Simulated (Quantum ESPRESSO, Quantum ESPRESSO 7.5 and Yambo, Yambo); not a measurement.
**SnS2 (1T monolayer): G0W0 with Yambo, start to end**

Wanted: ground state, empty states, screening and self-energy for SnS2 (1T monolayer).

Program: Quantum ESPRESSO 7.5 and Yambo 5.3.0. Level of theory: PBE and many-body steps on it, plane waves. Results are calculated unless marked as measured.

Most raw output is cut from this account.

### Step 1. The starting structure

The cell holds 3 atoms: 1 Sn and 2 S. Its edges and angles: a = 3.705 Å, b = 3.705 Å, c = 15.000 Å, α = 90.0°, β = 90.0°, γ = 120.0°. Vacuum lies along c.

The structure was relaxed with PBE. The runs that relaxed it are not among those shown.

### Step 2. Ground state

This step: Quantum ESPRESSO 7.5; DFT, PBE, plane waves, norm-conserving pseudopotentials.

The ground-state density comes first.

pw.in reads:

```
&control
  calculation = 'scf'
  prefix = 'x'
  outdir = 'o'
  pseudo_dir = 'pseudo'
/
&system
  ibrav = 0
  nat = 3
  ntyp = 2
  ecutwfc = 84.0
  nbnd = 22
  force_symmorphic = .true.
/
&electrons
  conv_thr = 1e-10
  electron_maxstep = 80
  mixing_beta = 0.5
/
ATOMIC_SPECIES
  Sn 118.71 Sn.upf
  S 32.06 S.upf
CELL_PARAMETERS angstrom
  3.7049653997 0.0000000001 0.0000000000
  -1.8524826999 3.2085941562 0.0000000000
  0.0000000000 0.0000000000 15.0000000000
ATOMIC_POSITIONS crystal
  Sn 0.0000000000 0.0000000000 0.5000000000
  S 0.3333333333 0.6666666667 0.5986856622
  S 0.6666666667 0.3333333333 0.4013143378
K_POINTS automatic
  9 9 1 0 0 0
```

Run with:

```sh
OMP_NUM_THREADS=1 mpirun -n 4 pw.x -nk 4 -in pw.in > pw.out
```

It took 29 s on 4 MPI ranks of Arm Neoverse V1, shared host; peak memory 0.66 GiB.

This step gave:

- total energy: -6631.0029 eV
- gap: 1.627 eV
- k of the valence top: 0, 0.1111, 0
- k of the conduction bottom: 0, 0.4444, 0
- least direct gap: 1.844 eV

The gap is indirect, with the least direct gap 0.22 eV higher.

### Step 3. Bands along the symmetry lines

Levels along a band path, at the cheap level, show where the edges lie and whether the meshes to come will hold them.

pw.in reads:

```
&control
  calculation = 'bands'
  prefix = 'x'
  outdir = 'o'
  pseudo_dir = 'pseudo'
/
&system
  ibrav = 0
  nat = 3
  ntyp = 2
  ecutwfc = 84.0
  nbnd = 23
  force_symmorphic = .true.
/
&electrons
  conv_thr = 1e-9
  electron_maxstep = 80
  diago_full_acc = .true.
  diago_thr_init = 5e-6
/
ATOMIC_SPECIES
  Sn 118.71 Sn.upf
  S 32.06 S.upf
CELL_PARAMETERS angstrom
  3.7049653997 0.0000000001 0.0000000000
  -1.8524826999 3.2085941562 0.0000000000
  0.0000000000 0.0000000000 15.0000000000
ATOMIC_POSITIONS crystal
  Sn 0.0000000000 0.0000000000 0.5000000000
  S 0.3333333333 0.6666666667 0.5986856622
  S 0.6666666667 0.3333333333 0.4013143378
K_POINTS crystal
  25
  0.00000000 0.00000000 0.00000000 1
  0.06250000 0.00000000 0.00000000 1
  0.12500000 0.00000000 0.00000000 1
  0.18750000 0.00000000 0.00000000 1
  0.25000000 0.00000000 0.00000000 1
  0.31250000 0.00000000 0.00000000 1
  0.37500000 0.00000000 0.00000000 1
  0.43750000 0.00000000 0.00000000 1
  0.50000000 0.00000000 0.00000000 1
  0.47916667 0.04166667 0.00000000 1
  0.45833333 0.08333333 0.00000000 1
  0.43750000 0.12500000 0.00000000 1
  0.41666666 0.16666666 0.00000000 1
  0.39583333 0.20833333 0.00000000 1
  0.37500000 0.25000000 0.00000000 1
  0.35416666 0.29166666 0.00000000 1
  0.33333333 0.33333333 0.00000000 1
  0.29166666 0.29166666 0.00000000 1
  0.25000000 0.25000000 0.00000000 1
  0.20833333 0.20833333 0.00000000 1
  0.16666666 0.16666666 0.00000000 1
  0.12500000 0.12500000 0.00000000 1
  0.08333333 0.08333333 0.00000000 1
  0.04166667 0.04166667 0.00000000 1
  0.00000000 0.00000000 0.00000000 1
```

Wall time 17 s (4 MPI ranks); peak memory 0.48 GiB; 67 s of CPU time.

Numbers from this step:

```yaml
gap: 1.564 eV
k_of_the_valence_top: 0.125, 0, 0
k_of_the_conduction_bottom: 0.5, 0, 0
least_direct_gap: 1.797 eV
```

The gap is 1.564 eV, −0.064 eV from the run before at this level.

The electronic bands at the labelled points (eV, zero at the top of the highest filled band):

```csv
point,band 14,band 15,band 16,band 17,band 18,band 19,band 20,band 21
Γ,-0.46,-0.46,-0.10,-0.10,2.30,3.80,5.40,5.40
halfway,-1.60,-1.51,-0.51,-0.06,2.53,4.88,6.21,6.35
M,-2.16,-1.90,-0.43,-0.23,1.56,4.80,6.41,6.43
halfway,-2.92,-2.21,-0.65,-0.39,2.30,5.80,6.20,6.68
K,-3.41,-2.99,-0.56,-0.56,2.64,6.18,6.18,7.45
halfway,-2.55,-1.20,-0.74,-0.27,2.81,5.53,5.91,6.33
Γ,-0.46,-0.46,-0.10,-0.10,2.30,3.80,5.40,5.40
```

### Step 4. Empty states on the mesh, 6×6×1 mesh, 484 bands

The sums over transitions need many empty states on a uniform mesh; this step solves for them.

pw.in reads:

```
&control
  calculation = 'nscf'
  prefix = 'x'
  outdir = 'o'
  pseudo_dir = 'pseudo'
/
&system
  ibrav = 0
  nat = 3
  ntyp = 2
  ecutwfc = 84.0
  nbnd = 484
  force_symmorphic = .true.
/
&electrons
  conv_thr = 1e-9
  electron_maxstep = 80
  diago_full_acc = .true.
  diago_thr_init = 5e-6
/
ATOMIC_SPECIES
  Sn 118.71 Sn.upf
  S 32.06 S.upf
CELL_PARAMETERS angstrom
  3.7049653997 0.0000000001 0.0000000000
  -1.8524826999 3.2085941562 0.0000000000
  0.0000000000 0.0000000000 15.0000000000
ATOMIC_POSITIONS crystal
  Sn 0.0000000000 0.0000000000 0.5000000000
  S 0.3333333333 0.6666666667 0.5986856622
  S 0.6666666667 0.3333333333 0.4013143378
K_POINTS automatic
  6 6 1 0 0 0
```

It took 4.9 min on 4 MPI ranks; peak memory 2.8 GiB; 19 min of CPU time.

Numbers from this step:

```yaml
gap: 1.563 eV
k_of_the_valence_top: 0, 0.1667, 0
k_of_the_conduction_bottom: 0, -0.5, 0
least_direct_gap: 1.797 eV
k_points_computed: 7
lowest_point_of_the_top_converged_band_above_the_valence_top: 108.4429 eV
```

On this mesh the gap is 1.563 eV.

### Step 5. Conversion and set-up

This step: Yambo 5.3.0; conversion and set-up on PBE, plane waves, norm-conserving pseudopotentials.

The states are converted to the many-body program's format and the q mesh is built.

Run with:

```sh
(cd o/x.save; p2y > p2y.log; mv SAVE ../..); yambo > setup.log
```

### Step 6. Screening and self-energy, 6×6×1 mesh, 234 bands, screening to 176.9 eV

G0W0 replaces the xc potential by the self-energy, built once from these orbitals. Only a window of levels is corrected, while the sums run over the empty bands that the input names.

This step: G0W0 on PBE, plane waves, norm-conserving pseudopotentials.

gw2.in reads:

```
HF_and_locXC
gw0
dyson
ppa
em1d
rim_cut
rim_w
RandQpts= 3000000
RandGvec= 100 RL
CUTGeo= "slab z"
RandGvecW= 9 RL
EXXRLvcs= 84 Ry
VXCRLvcs= 336 Ry
Chimod= "HARTREE"
% BndsRnXp
 1 | 234 |
%
NGsBlkXp= 13 Ry
% LongDrXp
 1 | 1 | 0 |
%
% GbndRnge
 1 | 234 |
%
DysSolver= "n"
ExtendOut
PPAPntXp= 27.21138 eV
% QPkrange
 2 | 2 | 16 | 19 |
 4 | 4 | 16 | 19 |
 1 | 1 | 16 | 19 |
%
```

Run with:

```sh
OMP_NUM_THREADS=1 mpirun -n 4 yambo -F gw2.in -J gw2 -C gw2 > gw2.log
```

Numbers from this step:

| Property | Result |
| --- | --- |
| G0W0 gap on the points computed | 3.083 eV |
| starting gap on the mesh | 1.563 eV |
| k of the valence top | 0, 0.1667, 0 |
| k of the conduction bottom | 0, -0.5, 0 |
| least direct G0W0 gap on the computed points | 3.355 eV |
| Z at the valence top | 0.7536 |
| Z at the conduction bottom | 0.7809 |

The gap on the mesh goes from 1.56 eV to 3.08 eV, a correction of +1.52 eV. The start differs from the 1.63 eV found before because the two sample other k points.

Limits: finite bands, cutoff and mesh; no spin-orbit coupling. v1 is the top filled band, c1 the lowest empty one. The levels before and after the correction (eV, zero at the valence-band top of each column):

```csv
,conduction bottom,valence top
Kohn-Sham,1.56,0.00
G0W0,3.08,0.00
```

```csv
,level,energy (eV)
Kohn-Sham,(0 0.167 0) v2,-0.613
Kohn-Sham,(0 0.167 0) v1,0.000
Kohn-Sham,(0 0.167 0) c1,2.837
Kohn-Sham,(0 0.167 0) c2,4.634
Kohn-Sham,(0 -0.5 0) v2,-0.429
Kohn-Sham,(0 -0.5 0) v1,-0.234
Kohn-Sham,(0 -0.5 0) c1,1.563
Kohn-Sham,(0 -0.5 0) c2,4.796
G0W0,(0 0.167 0) v2,-0.815
G0W0,(0 0.167 0) v1,0.000
G0W0,(0 0.167 0) c1,4.433
G0W0,(0 0.167 0) c2,6.072
G0W0,(0 -0.5 0) v2,-0.586
G0W0,(0 -0.5 0) v1,-0.272
G0W0,(0 -0.5 0) c1,3.083
G0W0,(0 -0.5 0) c2,6.270
```

### Step 7. Where the time went

Times are wall times on the hardware named with each run, good to a factor of about two.

```csv
step,time,memory (GiB)
ground state,29 s,0.66
bands along the symmetry lines,17 s,0.48
empty states on the mesh,4.9 min,2.8
```

### Step 8. Summary of results

```yaml
pbe_gap: 1.56 eV, indirect
g0w0_gap_on_the_mesh: 3.08 eV
gw_settings: 6×6×1 mesh, 234 bands, screening to 176.9 eV, Godby-Needs plasmon pole
known_limits: not at the basis limit; no spin-orbit coupling
```

What this shows: G0W0 moves the gap on the mesh from 1.56 eV to 3.08 eV (+1.52 eV), with Z of 0.75 and 0.78 at the edges. Only 3 of the mesh's irreducible points were corrected, so a valley elsewhere could overtake. The dearest step here is «screening and self-energy». Bands and cutoff are finite, so the gap is not at the basis limit. The miss can reach some tenths of an eV and take either sign; the mesh is an error of its own. In the G0W0 run levels were corrected at 3 k points alone, so a gap called «on the mesh» is the least over those, and an edge elsewhere would be missed. The many-body steps are scalar-relativistic: spin-orbit coupling is not in them.

[Paths, hosts, dates, memory and timing lines, banners, echoed tables and standing remarks are left out of the program output.]

[Logs are printed without paths, hosts, clocks, repeated set-up lines and the standing remarks that a program may print on its own settings, such as how far it seeks lower states.]

[Runs of the session that timed out or met a known fault of the program may be left out.]

[Hosts, paths, dates, database ids (printed as entryN), source tags and the programs' standing remarks are cut or masked in the printed files.]
